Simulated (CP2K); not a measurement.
Two runs for the C K edge of fluoroethylene carbonate. Run A: CP2K XAS_TDP, all-electron GAPW, PBEh(45%), aug-cc-pVDZ, TDA, no relativity. Run B differs in one setting.

First lines with a strength over 0.0015. A:

```
                        atom  energy (eV)  states  strength, one atom
C2 (bonded to C, F, O and H)       287.11       1              0.0681
                                   287.73       1              0.0422
                                   288.36       1              0.0183
                                   289.25       1              0.0056
                                   289.50       1              0.0024
 C3 (bonded to C, O and 2 H)       285.17       1              0.0465
                                   286.06       1              0.0141
                                   286.63       1              0.0272
                                   287.19       1              0.0042
                                   287.78       1              0.0039
          C5 (bonded to 3 O)       285.17       1              0.0830
                                   289.29       1              0.0044
                                   290.75       1              0.0335
                                   290.77       1              0.0079
                                   290.93       1              0.0057
```

B:

```csv
atom,energy (eV),states,"strength, one atom"
"C2 (bonded to C, F, O and H)",287.40,1,0.0682
,288.02,1,0.0422
,288.67,1,0.0184
,289.54,1,0.0055
,289.79,1,0.0025
"C3 (bonded to C, O and 2 H)",285.47,1,0.0466
,286.36,1,0.0141
,286.92,1,0.0271
,287.49,1,0.0041
,288.07,1,0.0039
C5 (bonded to 3 O),285.45,1,0.0829
,289.57,1,0.0045
,291.04,1,0.0361
,291.06,1,0.0055
,291.21,1,0.0055
```

Question: Which was it: the basis, scalar relativity switched on, the functional, GW2X switched on?

Scalar relativity switched on. Relativity shifts all lines of an element by nearly the same amount and keeps their strengths. Against PBEh(45%) in aug-cc-pVDZ, the leading lines move by +0.29 eV (C2, to 287.40), +0.30 eV (C3, to 285.47) and +0.28 eV (C5, to 285.45).

Wall times of the underlying runs (CP2K, core-level spectrum, PBEh(45%), all-electron, C3H3FO3, 10 atoms, basis aug-cc-pVDZ): 2 runs, 85 to 86 s each, on 2 threads of Arm Neoverse V1, shared host.

[Banner, clock and machine lines of the logs are left out without a mark of their own.]

[Logs are printed without paths, hosts, clocks, repeated set-up lines and the standing remarks that a program may print on its own settings, such as how far it seeks lower states.]

[Hosts, paths, dates, database ids (printed as entryN), source tags and the programs' standing remarks are cut or masked in the printed files.]
